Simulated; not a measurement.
## The gap of Hf2CO2/Hf2CO2 (MXene multilayer): a ladder of methods and an error budget

The study climbs from cheap functionals to G0W0 on Hf2CO2/Hf2CO2 (MXene multilayer) and then asks what each convergence step is worth.

Main program and level: unnamed code; density functionals, hybrids, G0W0, plane waves, PAW.

## 1. Set-up

The cell holds 10 atoms: 2 C, 4 Hf and 4 O. Cell: a = 3.270 Å, b = 3.270 Å, c = 50.600 Å, α = 90.0°, β = 90.0°, γ = 120.0°. Regions: layer 1 (Hf2CO2), 5 atoms (1 C, 2 Hf and 2 O); layer 2 (Hf2CO2), 5 atoms (1 C, 2 Hf and 2 O). Vacuum lies along c.

The start is a generated structure, not a measured one. At the settings of the band run the largest force is still 0.10 eV/Å. Spin-orbit coupling is left out unless a step names it. The default PAW set here is soft_2. Its files were made with PBE. The Coulomb interaction is cut off across the vacuum.

## 2. Relaxing the structure

A relaxation at this level of theory: leftover forces would pass straight into the levels.

This step: DFT, PBE-D3(BJ), plane waves, PAW.

File input.yaml:

```yaml
crystal:
  lattice:
    - [3.27, 0.0, 0.0]
    - [-1.635, 2.8319030704, 0.0]
    - [0.0, 0.0, 50.6]
  atoms:
    - { symbol: C, position: [0.0, 0.0, 0.4288537549] }
    - { symbol: Hf, position: [0.3333333333, 0.6666666667, 0.4545454545] }
    - { symbol: Hf, position: [0.6666666667, 0.3333333333, 0.4031620553] }
    - { symbol: O, position: [0.6666666667, 0.3333333333, 0.4733201581] }
    - { symbol: O, position: [0.3333333333, 0.6666666667, 0.3843873518] }
    - { symbol: C, position: [0.0, 0.0, 0.5711462451] }
    - { symbol: Hf, position: [0.3333333333, 0.6666666667, 0.5968379447] }
    - { symbol: Hf, position: [0.6666666667, 0.3333333333, 0.5454545455] }
    - { symbol: O, position: [0.6666666667, 0.3333333333, 0.6156126482] }
    - { symbol: O, position: [0.3333333333, 0.6666666667, 0.5266798419] }
  periodic: [true, true, false]
kpoints:
  mp_grid: { grid: [9, 9, 1] }
hamiltonian:
  xc: pbe
  dispersion: d3bj
scf:
  occupations: { method: fermi_dirac, width: 0.02 }
relax:
  f_tol: 0.01
  max_steps: 100
  cell: {}
output:
  write_density: true
  write_potential: true
  elf: true
  volumetric_format: npy
```

The run is started by

```
dft run input.yaml --threads 4 --pin off --max-ram 17510MiB --backend cpu --events-out ev --progress --plain --runs-dir out
```

Numbers of over 12 decimals in the logs are rounded to 6 here.

What it wrote:

```text
Engine: dft, aarch64-unknown-linux-gnu
Pseudopotentials: kind: paw
Pseudopotential: C, paw, valence charge 4, recommended cutoff 420 eV (normal), C.paw
Pseudopotential: Hf, paw, valence charge 26, recommended cutoff 420 eV (normal), Hf.paw
Pseudopotential: O, paw, valence charge 6, recommended cutoff 420 eV (normal), O.paw
Functional definition: PBE
  parameter kappa = 0.804
  parameter beta = 0.066725
  exchange = pbe_x(kappa = kappa, mu = beta*pi^2/3)
  correlation = pbe_c(beta = beta)
Crystal: 10 atoms, lattice volume = 468.572 Å³
Basis set: ecut = 420 eV, 9337 PW (Γ), exchange–correlation on 48×48×720 points (8 copies of the dense FFT grid, shifted against one another)
Bands: 82, of which v1, the nominal top of the filled ones, is band 68 counted from 1 (67 counted from 0)
Symmetry: 12 space group operations
Space group: P-3m1 (ITA 164), of the structure as read, at distance tolerance 7.8e-5 Å
k-points: 12 of 81
Non-local potential: C, projectors of the file, l = 0: 2, l = 1: 2, l = 2: 1
Non-local potential: Hf, projectors of the file, l = 0: 3, l = 1: 2, l = 2: 2, l = 3: 3
Non-local potential: O, projectors of the file, l = 0: 2, l = 1: 2, l = 2: 1
PAW form: soft (Blöchl's): semilocal exchange-correlation on the pseudo side does not see the compensation charge
PAW one-centre angular grid: C, 110 points (default); XC on 64 Gauss nodes
PAW one-centre angular grid: Hf, 590 points (default); XC on 64 Gauss nodes
PAW one-centre angular grid: O, 110 points (default); XC on 64 Gauss nodes
Initial density: superposition of atomic densities (neutral atoms: chi_scale 0, normalization atom), corrected by the library's trained network
Initial wavefunctions: pseudopotential atomic-orbital guess
Functional: x = pbe(κ = 0.804, μ = 0.219515), c = pbe(β = 0.066725)
SCF iter   1: F=—  HF=-65671.718368 eV  |F-HF|=—  |Δ(HF+E_count)|=         —  Δρ=3.38e-3  dr2=9.05e-2  ethr=1.77e-3  ⟨swp⟩=10.0  Hψ=5376  notcnv=0  defer=25
preconditioner: auto → Resta (q_TF=auto, 2.220 Å⁻¹)  ε∞=2.2  [insulator: Δε(μ)=1.164 eV  Ē_g=17.560 eV  σ=0.020 eV  W_gap=1.00  n_scr=40 (ndim 8)  ℏωp=19.4 eV  f_vac=0.722  D(μ)=0.00/eV (n_scr^D=0)  ε∞_Penn≈2.2  vacuum switching on, ρ_ref=2.2e-2 e/Å³]
SCF iter   2: F=—  HF=-65671.707299 eV  |F-HF|=—  |Δ(HF+E_count)|=   1.11e-2  Δρ=2.35e-3  dr2=3.53e-2  ethr=6.65e-5  ⟨swp⟩=5.0  Hψ=2479  notcnv=0  defer=100
SCF iter   3: F=—  HF=-65671.702710 eV  |F-HF|=—  |Δ(HF+E_count)|=   4.59e-3  Δρ=9.24e-4  dr2=6.40e-3  ethr=2.59e-5  ⟨swp⟩=3.2  Hψ=1849  notcnv=0  defer=100
SCF iter   4: F=—  HF=-65671.702947 eV  |F-HF|=—  |Δ(HF+E_count)|=   2.37e-4  Δρ=6.15e-4  dr2=4.79e-3  ethr=4.70e-6  ⟨swp⟩=3.1  Hψ=1982  notcnv=0  defer=100
[...]
Free energy (F): -65672.056092 eV
Harris-Foulkes:  -65672.056092 eV  (|F-HF|=1.16e-10)
Internal energy: -65672.056092 eV  (E = F + TS)
E sigma→0 (E₀):  -65672.056092 eV
Fermi energy:    -4.909555 eV
--- Per-component energies (eV) ---
  E_band       = -2927.035650
  E_kinetic    = 2565.852756
  E_local      = -1555789.739770  (includes V_loc(G=0)·N_el)
  E_nonlocal   = -4728.169203
  E_hartree    = 775523.571994
  E_xc         = -1592.810498
  E_vxc        = -1562.551912  (∫ρ·V_xc dr)
  E_paw        = -28539.673640  (= ΣΔE_a)
  E_vpaw       = 5540.418205  (= ΣTr[D̂ρ^β])
  E_aug_tail   = 0.009834  (compensation charges beyond the density's cutoff)
  E_ewald      = 746891.198516
  E_disp       = -2.296081  (pairwise vdW)
  E_smearing   = -0.000000  (= −TS)
  E_closure    = -0.000000  (closes the sum)
  Σ components = -65672.056092   (vs F -65672.056092, Δ=0.00e0)
--- Forces (eV/Å), atoms counted from 1 ---
  atom   1  C      0.00000000     0.00000000    -0.00121017
  atom   2  Hf     0.00000000    -0.00000000     0.00077066
  atom   3  Hf     0.00000000     0.00000000     0.00024756
  atom   4  O      0.00000000    -0.00000000    -0.00011180
  atom   5  O     -0.00000000     0.00000000     0.00096278
  atom   6  C     -0.00000000    -0.00000000     0.00121017
  atom   7  Hf     0.00000000    -0.00000000    -0.00024756
  atom   8  Hf     0.00000000     0.00000000    -0.00077066
  atom   9  O      0.00000000    -0.00000000    -0.00096278
  atom  10  O      0.00000000     0.00000000     0.00011180
  max |Σ_I F_I| component: 3.71e-17 eV/Å
--- 2D stress c σ (N/m, compression-positive) ---
       -0.004607      -0.000000      -0.000000
        0.000000      -0.004607      -0.000000
       -0.000000      -0.000000      -0.000000
  P = ½ c Tr σ = -0.0046 N/m
--- Band table (eV; the first three rows and the last of 12) ---
  k-point 0: bands = [... 64 lower, -5.3524, -5.3524, -5.3076, -5.3076, -3.2004, -3.2004, -3.0478, -3.0478, ... 10 higher]
  k-point 1: bands = [... 64 lower, -6.1845, -5.9826, -5.8012, -5.6672, -3.3175, -3.2318, -2.7175, -2.5678, ... 10 higher]
  k-point 2: bands = [... 64 lower, -6.4882, -6.3455, -6.2333, -6.2326, -3.8187, -3.5636, -2.0087, -1.9870, ... 10 higher]
  k-point 11: bands = [... 64 lower, -7.7429, -7.7199, -7.6853, -7.6853, -2.9218, -2.7916, -1.8483, -1.8483, ... 10 higher]
  ° read free of the cell's end (the report's vacuum.weakly_bound_levels)
--- Relaxed structure (14 steps of the walk, 11 accepted, 2 SCFs on fresh bases) ---
  F+E_penalty+E_count = -65672.05609153 eV   max|allowed force component| = 1.210e-3 eV/Å   (the final SCF, on the basis selected at the relaxed cell)
  cell:  # Å, volume = 476.5175 Å³
    - [3.297607, 0.0, 0]
    - [-1.648803, 2.855811, 0]
    - [0, 0, 50.6]
  atoms:
    - { symbol: C, position: [0, 0, 0.438703] }
    - { symbol: Hf, position: [0.333333, 0.666667, 0.465827] }
    - { symbol: Hf, position: [0.666667, 0.333333, 0.411633] }
    - { symbol: O, position: [0.666667, 0.333333, 0.483025] }
    - { symbol: O, position: [0.333333, 0.666667, 0.393446] }
    - { symbol: C, position: [0, 0, 0.561297] }
    - { symbol: Hf, position: [0.333333, 0.666667, 0.588367] }
    - { symbol: Hf, position: [0.666667, 0.333333, 0.534173] }
    - { symbol: O, position: [0.666667, 0.333333, 0.606554] }
    - { symbol: O, position: [0.333333, 0.666667, 0.516975] }
[key lines of the parts left out:]
SCF converged after 8 iterations
```

It took 2.2 min on 4 threads of Arm Neoverse V2, shared host; peak memory 1.4 GiB.

Step by step:

| step | energy less that of the first step (eV) | largest force component (eV/Å) | volume (Å³) |
| --- | --- | --- | --- |
| 1 | 0.0000 | 2.0420 | 468.57 |
| 2 | 0.1059 | 2.0453 | 462.01 |
| 3 | -0.2831 | 0.1360 | 468.81 |
| 4 | -0.3071 | 0.1293 | 465.04 |
| 5 | -0.3214 | 0.0298 | 466.93 |
| 6 | -0.3425 | 0.0941 | 469.16 |
| 7 | -0.3458 | 0.0718 | 473.09 |
| 8 | -0.3404 | 0.0647 | 477.02 |
| 9 | -0.3457 | 0.0814 | 474.81 |
| 10 | -0.3451 | 0.0346 | 476.80 |
| 11 | -0.3454 | 0.0677 | 476.26 |
| 12 | -0.3457 | 0.0036 | 476.41 |
| 13 | -0.3459 | 0.0022 | 476.20 |
| 14* | -0.3536 | 0.0027 | 476.20 |
| 15 | -0.3533 | 0.0012 | 476.52 |
| 16* | -0.3537 | 0.0012 | 476.52 |

Relaxation steps marked * repeat the geometry before them on a plane-wave basis chosen anew for their cell, so energy and pressure can jump there. Relaxation steps 2, 8, 11 were tried and not accepted.

Forces are held to the 12 operations that the run works with; a distortion that breaks them can't arise in this run.

| cell as run | before | after | change |
| --- | --- | --- | --- |
| a (Å) | 3.270 | 3.298 | +0.8 % |
| b (Å) | 3.270 | 3.298 | +0.8 % |

The atoms that moved most (Å, along periodic axes as changes of fractional coordinates times the final cell, across vacuum about the mean position):

| atom | dx | dy | dz | length |
| --- | --- | --- | --- | --- |
| Hf2 | 0.000 | 0.000 | 0.571 | 0.571 |
| Hf8 | 0.000 | 0.000 | -0.571 | 0.571 |
| C6 | 0.000 | 0.000 | -0.498 | 0.498 |
| C1 | 0.000 | 0.000 | 0.498 | 0.498 |
| O10 | 0.000 | 0.000 | -0.491 | 0.491 |
| O4 | 0.000 | 0.000 | 0.491 | 0.491 |
| O9 | 0.000 | 0.000 | -0.458 | 0.458 |
| O5 | 0.000 | 0.000 | 0.458 | 0.458 |

## 3. PBE bands

The cheap functional maps the bands first; the places of the edges decide which points the dearer methods must see.

This step: DFT, PBE, plane waves, PAW.

The cell differs from the one that the last finished run ended in (c 50.600 → 44.800 Å).

File input.yaml:

```yaml
crystal:
  lattice:
    - [3.2976066903, 0.0, 0.0]
    - [-1.6488033452, 2.8558111655, 0.0]
    - [0.0, 0.0, 44.8]
  atoms:
    - { symbol: C, position: [0.0, 0.0, 0.4307675637] }
    - { symbol: Hf, position: [0.3333333333, 0.6666666667, 0.4614024845] }
    - { symbol: Hf, position: [0.6666666667, 0.3333333333, 0.4001928787] }
    - { symbol: O, position: [0.6666666667, 0.3333333333, 0.4808278498] }
    - { symbol: O, position: [0.3333333333, 0.6666666667, 0.379651589] }
    - { symbol: C, position: [0.0, 0.0, 0.5692324363] }
    - { symbol: Hf, position: [0.3333333333, 0.6666666667, 0.5998071213] }
    - { symbol: Hf, position: [0.6666666667, 0.3333333333, 0.5385975155] }
    - { symbol: O, position: [0.6666666667, 0.3333333333, 0.620348411] }
    - { symbol: O, position: [0.3333333333, 0.6666666667, 0.5191721502] }
  periodic: [true, true, false]
kpoints:
  mp_grid: { grid: [6, 6, 1] }
  band_path:
    path:
      - [0, 0, 0]
      - [0.5, 0, 0]
      - [0.3333333333333, 0.3333333333333, 0]
      - [0, 0, 0]
    npoints: 10
hamiltonian:
  xc: pbe
scf:
  occupations: { method: fermi_dirac, width: 0.02 }
  n_extra_bands: 7
output:
  eigenvalues: true
  forces: true
  stress: true
  write_density: true
  write_potential: true
  elf: true
  volumetric_format: npy
```

What it wrote:

```text
[...]
Crystal: 10 atoms, lattice volume = 421.897 Å³
Basis set: ecut = 420 eV, 8393 PW (Γ), exchange–correlation on 48×48×600 points (8 copies of the dense FFT grid, shifted against one another)
Bands: 75, of which v1, the nominal top of the filled ones, is band 68 counted from 1 (67 counted from 0)
Symmetry: 12 space group operations
[...]
k-points: 7 of 36
[...]
SCF iter   1: F=—  HF=-65669.766368 eV  |F-HF|=—  |Δ(HF+E_count)|=         —  Δρ=3.78e-3  dr2=2.04e-1  ethr=1.77e-3  ⟨swp⟩=9.7  Hψ=2988  notcnv=0  defer=1
[...]
SCF iter   9: F=-65669.737183 eV  HF=-65669.737183 eV  |F-HF|=5.06e-9  |Δ(HF+E_count)|=   2.34e-7  Δρ=4.50e-6  dr2=6.32e-8  ethr=7.35e-11  ⟨swp⟩=28.6  Hψ=7834  notcnv=0
SCF 1 converged in 9 iterations: F = -65669.737183 eV  dr2 = 6.32e-8
[...]
NSCF: frozen V_eff on 31 k-points
[...]
SCF converged after 9 iterations
Free energy (F): -65669.737183 eV
[...]
Internal energy: -65669.737183 eV  (E = F + TS)
E sigma→0 (E₀):  -65669.737183 eV
Fermi energy:    -4.913606 eV
[...]
--- Forces (eV/Å), atoms counted from 1 ---
  atom   1  C      0.00000000    -0.00000000    -0.02070872
  atom   2  Hf    -0.00000000     0.00000000    -0.05707229
  atom   3  Hf    -0.00000000    -0.00000000    -0.09833946
  atom   4  O     -0.00000000     0.00000000    -0.00910837
  atom   5  O     -0.00000000    -0.00000000    -0.03263938
  atom   6  C     -0.00000000     0.00000000     0.02070872
  atom   7  Hf    -0.00000000     0.00000000     0.09833946
  atom   8  Hf     0.00000000    -0.00000000     0.05707229
  atom   9  O      0.00000000     0.00000000     0.03263938
  atom  10  O      0.00000000    -0.00000000     0.00910837
  max |Σ_I F_I| component: 1.39e-16 eV/Å
--- 2D stress c σ (N/m, compression-positive) ---
        4.342424       0.000000       0.000000
        0.000000       4.342424       0.000000
        0.000000       0.000000       0.000000
  P = ½ c Tr σ = 4.3424 N/m
--- Band table (eV; the first three rows and the last of 7) ---
  k-point 0: bands = [... 64 lower, -5.3393, -5.3393, -5.2944, -5.2944, -3.1946, -3.1946, -3.0419, -3.0419, ... 3 higher]
  k-point 1: bands = [... 64 lower, -6.3339, -6.1812, -6.0913, -5.9591, -3.5708, -3.4114, -2.3254, -2.2975, ... 3 higher]
  k-point 2: bands = [... 64 lower, -6.8276, -6.5567, -6.5150, -6.4930, -4.2092, -3.7584, -1.7409, -1.5130, ... 3 higher]
  k-point 6: bands = [... 64 lower, -7.7313, -7.7082, -7.6771, -7.6771, -2.9159, -2.7857, -1.8430, -1.8430, ... 3 higher]
```

Run time: 11 s. Hardware: 4 threads; peak memory 1.2 GiB.

The column dr2 measures how far the density is from self-consistency, as an energy; F and HF (Harris–Foulkes) agree once it is small.

This step gave:

```
filled bands                    : 68
gap                             : 0.7677 eV
valence top at                  : Γ
conduction bottom at            : M
least direct gap                : 1.986 eV
cell height                     : 44.8 Å
thickness between outer atoms   : 10.78 Å
ionisation potential (top face) : 5.294 eV
electron affinity (top face)    : 4.526 eV
```

The gap is indirect, with the least direct gap 1.22 eV higher.

The electronic bands at the labelled points (eV, zero at the top of the highest nominally filled band):

| point | band 65 | band 66 | band 67 | band 68 | band 69 | band 70 | band 71 | band 72 |
| --- | --- | --- | --- | --- | --- | --- | --- | --- |
| Γ | -0.04 | -0.04 | 0.00 | 0.00 | 2.10 | 2.10 | 2.25 | 2.25 |
| halfway | -1.29 | -1.13 | -1.03 | -0.98 | 1.37 | 1.68 | 3.44 | 3.48 |
| M | -1.59 | -1.34 | -1.22 | -1.22 | 0.77 | 1.38 | 3.49 | 3.95 |
| halfway | -2.18 | -2.02 | -1.80 | -1.63 | 1.76 | 2.10 | 3.62 | 3.79 |
| K | -2.44 | -2.41 | -2.38 | -2.38 | 2.38 | 2.51 | 3.45 | 3.45 |
| halfway | -1.72 | -1.72 | -1.33 | -1.04 | 1.90 | 2.03 | 2.96 | 3.13 |
| Γ | -0.04 | -0.04 | 0.00 | 0.00 | 2.10 | 2.10 | 2.25 | 2.25 |

Electrostatic potential energy in the ca plane at fractional y = 0.333, with atoms of Hf and O within 0.2 Å of it. With pseudopotentials it is smooth inside the atoms' cores, unlike the true potential.

Values in eV, 5 rows by 16 columns, each cell a mean:
```
  0   0   0   0   0  -2 -16 -36 -12  -6 -14 -12 -11 -36 -17  -5
  0   0   0   0   0  -3 -26 -43 -20  -4 -28 -30 -18 -43 -28  -4
  0   0   0   0   0  -2 -16 -37 -12  -6 -15 -12 -11 -37 -18  -5
  0   0   0   0   0  -1  -5  -9  -5 -11 -16  -4  -4 -10  -6  -9
  0   0   0   0   0  -1  -5  -9  -5 -11 -16  -4  -4  -9  -6  -9
```
Columns run along c (16.0 Å, from fractional 0.24 to 0.59 of the cell; values clipped at the 3rd and 97th percentile), rows up along a (3.3 Å). Atoms in or near the plane, at fractional coordinates: Hf at (0.40, 0.67), O at (0.48, 0.67), Hf at (0.54, 0.67).

Valence density in the ca plane at fractional y = 0.333, with atoms of Hf and O within 0.2 Å of it. It is the smooth field of the valence electrons, not physical close to the nuclei.

Ten steps, logarithmic in the rise over the least value, from '0' (0 e/Å³) to '9' (29 e/Å³), each cell a mean:
```
00000000000000000000013442111111222100134421
00000000000000000000136875210012454211368752
00000000000000000000148996200013566311489962
00000000000000000000147986200012565311479862
00000000000000000000025663111012343210256641
00000000000000000000112221111111111001122211
00000000000000000000111111121222110001111111
00000000000000000000111111122222200001111111
00000000000000000000111111111112110001111111
```
Columns run along c (16.0 Å, from fractional 0.21 to 0.57 of the cell), rows up along a (3.3 Å). Atoms in or near the plane, at fractional coordinates: Hf at (0.40, 0.67), O at (0.48, 0.67), Hf at (0.54, 0.67).

## 4. PBE+SOC

The many-body steps leave out spin-orbit coupling, so its effect is taken from a two-component run, with twice the bands.

This step: DFT, PBE with spin-orbit coupling, plane waves, PAW.

Changes to input.yaml since step 3:

```diff
@@ -20,8 +20,4 @@
   band_path:
-    path:
-      - [0, 0, 0]
-      - [0.5, 0, 0]
-      - [0.3333333333333, 0.3333333333333, 0]
-      - [0, 0, 0]
-    npoints: 10
+    path: [[0.0, 0.0, 0.0], [0.5, 0.0, 0.0], [0.3333333333, 0.3333333333, 0.0]]
+    npoints: 1
 hamiltonian:
@@ -30,3 +26,6 @@
   occupations: { method: fermi_dirac, width: 0.02 }
-  n_extra_bands: 7
+  n_extra_bands: 14
+magnetization:
+  noncollinear: true
+  spin_orbit: true
 output:
@@ -35,5 +34 @@
   stress: true
-  write_density: true
-  write_potential: true
-  elf: true
-  volumetric_format: npy
```

What it wrote:

```text
[...]
non-collinear run that drives no moment, with spin-orbit: no starting moment large enough to seed its density (crystal.atoms[].spin), no starting occupations that ask for one, no magnetisation constraint and no magnetic field, so the semilocal B_xc is pinned to zero
Crystal: 10 atoms, lattice volume = 421.897 Å³
[...]
k-point 1: bands = [... 132 lower, -6.0841, -6.0841, -5.9576, -5.9576, -3.5744, -3.5744, -3.4141, -3.4141, ... 10 higher]
  k-point 2: bands = [... 132 lower, -6.4886, -6.4886, -6.4348, -6.4348, -4.2062, -4.2062, -3.7572, -3.7572, ... 10 higher]
  k-point 6: bands = [... 132 lower, -7.5846, -7.5846, -7.5632, -7.5632, -2.9146, -2.9146, -2.7848, -2.7848, ... 10 higher]
[key lines of the parts left out:]
SCF converged after 12 iterations
Magnetization: |M| = 0.0000 μB,  M = (+0.0000, +0.0000, +0.0000) μB
Free energy (F): -65744.227423 eV
Fermi energy:    -4.898203 eV
P = ½ c Tr σ = 3.8254 N/m
```

Elapsed: 63 s, on 4 threads; peak memory 3.7 GiB.

This step gave:

```
gap                             : 0.7308 eV
valence top at                  : Γ
conduction bottom at            : M
least direct gap                : 1.919 eV
ionisation potential (top face) : 5.254 eV
electron affinity (top face)    : 4.523 eV
```

The gap stands −0.04 eV against PBE.

## 5. HSE06

The screened hybrid is the usual rung above semilocal functionals: a quarter of exact exchange, cut off beyond a few ångström.

This step: DFT, HSE06, plane waves, PAW.

Changes to input.yaml since step 4:

```diff
@@ -23,12 +23,7 @@
 hamiltonian:
-  xc: pbe
+  xc: hse06
 scf:
-  occupations: { method: fermi_dirac, width: 0.02 }
-  n_extra_bands: 14
-magnetization:
-  noncollinear: true
-  spin_orbit: true
+  occupations: { method: fixed }
+  n_extra_bands: 7
 output:
   eigenvalues: true
-  forces: true
-  stress: true
```

What it wrote:

```text
[...]
davidson cushion auto → on  (no smearing: the cushion is to keep the highest requested band from converging to the state above it; pin scf.eigensolver.cushion to override)
Crystal: 10 atoms, lattice volume = 421.897 Å³
Basis set: ecut = 420 eV, 8393 PW (Γ)
Bands: 75, of which v1, the nominal top of the filled ones, is band 68 counted from 1 (67 counted from 0)
Symmetry: 12 space group operations
[...]
k-points: 7 of 36
[...]
k-point 0: bands = [... 64 lower, -5.9006, -5.9006, -5.8574, -5.8574, -2.7908, -2.7908, -2.6321, -2.6321, ... 3 higher]
  k-point 1: bands = [... 64 lower, -7.0945, -6.9469, -6.6748, -6.5450, -3.2377, -3.0853, -1.8703, -1.8481, ... 3 higher]
  k-point 2: bands = [... 64 lower, -7.6190, -7.3008, -7.2296, -7.1668, -3.9660, -3.5097, -1.1777, -0.9459, ... 3 higher]
  k-point 6: bands = [... 64 lower, -8.6055, -8.6055, -8.5865, -8.5645, -2.4777, -2.3274, -1.3011, -1.3011, ... 3 higher]
  the weakly bound empty levels are not read free of the cell's end (exact_exchange)
[key lines of the parts left out:]
Free energy (F): -65670.925987 eV
Fermi energy:    -5.857399 eV
```

It took 2.7 min on 4 threads; peak memory 7.9 GiB.

This step gave:

```
gap                             : 1.538 eV
valence top at                  : Γ
conduction bottom at            : M
least direct gap                : 2.909 eV
ionisation potential (top face) : 5.857 eV
electron affinity (top face)    : 4.319 eV
```

The gap stands +0.77 eV against PBE.

(Part 1 of 2 ends here.)

[Paths, hosts, dates, memory and timing lines, banners, echoed tables and standing remarks are left out of the program output.]

[Logs are printed without paths, hosts, clocks, repeated set-up lines and the standing remarks that a program may print on its own settings, such as how far it seeks lower states.]

[Runs of the session that timed out or met a known fault of the program may be left out.]

[Cells called generated may have been cut or substituted from an entry of the Crystallography Open Database or the Materials Project.]

[Hosts, paths, dates, database ids (printed as entryN), source tags and the programs' standing remarks are cut or masked in the printed files.]
